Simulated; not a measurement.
# Calculated records

### How much does Ga in Cu(100), 2x2 scatter?

The cell holds 56 atoms: 55 Cu and 1 Ga. Cell: a = 5.112 Å, b = 5.112 Å, c = 25.305 Å, α = 90.0°, β = 90.0°, γ = 90.0°. It derives from Cu. Regions: lead, 32 atoms (32 Cu); scattering region, 24 atoms (23 Cu and 1 Ga). The structure is stacked along c, and the current runs across the ab planes.

- method: plane-wave DFT, PBE, PAW files; relaxation with the lead's layers held; PAW set soft_1 (and 2 further levels or steps)
- program: unnamed code
- settings of one run: cutoff 420 eV, 4×4×1 k-mesh, Fermi-Dirac occupations, smearing width 0.1 eV, face Cu(100), defect Ga, site substitutional, lateral cell 2x2, PAW set soft 1
- cost: 3 runs, 29 min in all on 4 threads of Arm Neoverse N1, shared host (the runs of this entry)
- notes: The program’s warnings: symmetry narrowed by constraints.
- share of channels that pass, rigid: 0.881
- area resistance, rigid: 0.126 fΩ m²
- resistivity per at.% from the area resistance, times 3/4, rigid: 2.09 µΩ cm
- share of channels that pass, relaxed: 0.883
- area resistance, relaxed: 0.120 fΩ m²
- resistivity per at.% from the area resistance, times 3/4, relaxed: 2.00 µΩ cm

The plane of defects adds 0.12 fΩ m². Scaled to one atomic per cent that is 2.7 µΩ cm as it stands and 2.0 with the factor 3/4 for isotropic scattering on a spherical Fermi surface. These are rough estimates of the dilute value, not bounds. One Ga in each 2x2 cell reflects 12 % of the lead's channels.

[Hosts, paths, dates, database ids (printed as entryN), source tags and the programs' standing remarks are cut or masked in the printed files.]
